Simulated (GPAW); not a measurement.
Records of electronic-structure calculations.

```json
{"subject": "Settings that the conductance of CO in line between two Li chains needs", "lattice_ang": [[9.0, 0.0, 0.0], [0.0, 9.0, 0.0], [0.0, 0.0, 31.5473]], "atoms": [["Li", 0.5, 0.5, 0.0468], ["Li", 0.5, 0.5, 0.1403], ["Li", 0.5, 0.5, 0.2338], ["Li", 0.5, 0.5, 0.3273], ["Li", 0.5, 0.5, 0.4208], ["C", 0.5, 0.5, 0.4834], ["O", 0.5, 0.5, 0.5201], ["Li", 0.5, 0.5, 0.5792], ["Li", 0.5, 0.5, 0.6727], ["Li", 0.5, 0.5, 0.7662], ["Li", 0.5, 0.5, 0.8597], ["Li", 0.5, 0.5, 0.9532]], "method": "GPAW LCAO, PAW setups; Landauer transmission from Green's functions with principal layers (ASE), zero bias (and 1 further level or step)", "program": "GPAW 26.7.0", "settings_of_one_run": "DZP basis, LDA, grid spacing 0.18 Å, smearing width 0.1 eV, energies (-2, 2, 0.05) eV, broadening 0.0001 eV, 1×1×3 SCF mesh, 13 k-points along the leads, period 8.85 Å, temperature 300 K, bias (0.1, 0.2, 0.5, 1, 1.5, 2) V", "cost": "16 runs, 13 min in all on 2 threads of Intel Xeon 6975P-C (Granite Rapids), shared host (the runs of this entry)", "notes": "The geometry was built from estimated bond lengths and not relaxed, so the numbers describe this model structure. The currents use the zero-bias T(E) throughout, which holds only while the bias is small against the distance to the nearest feature.", "results": {"conductance_at_the_base_settings": "0.00127 G₀", "range_over_the_lead_periods_between_scatterer_and_principal_layer_0_to_6": "0.00115 to 0.00131 G₀", "range_over_the_periods_in_a_principal_layer_2_to_4": "0.00119 to 0.00127 G₀", "range_over_the_grid_spacing_0p14_to_0p3_a": "0.00120 to 0.00129 G₀", "range_over_the_k_points_along_the_junction_cell_1_to_6": "0.00126 to 0.00127 G₀"}}
```

[Logs are printed without paths, hosts, clocks, repeated set-up lines and the standing remarks that a program may print on its own settings, such as how far it seeks lower states.]

[Hosts, paths, dates, database ids (printed as entryN), source tags and the programs' standing remarks are cut or masked in the printed files.]
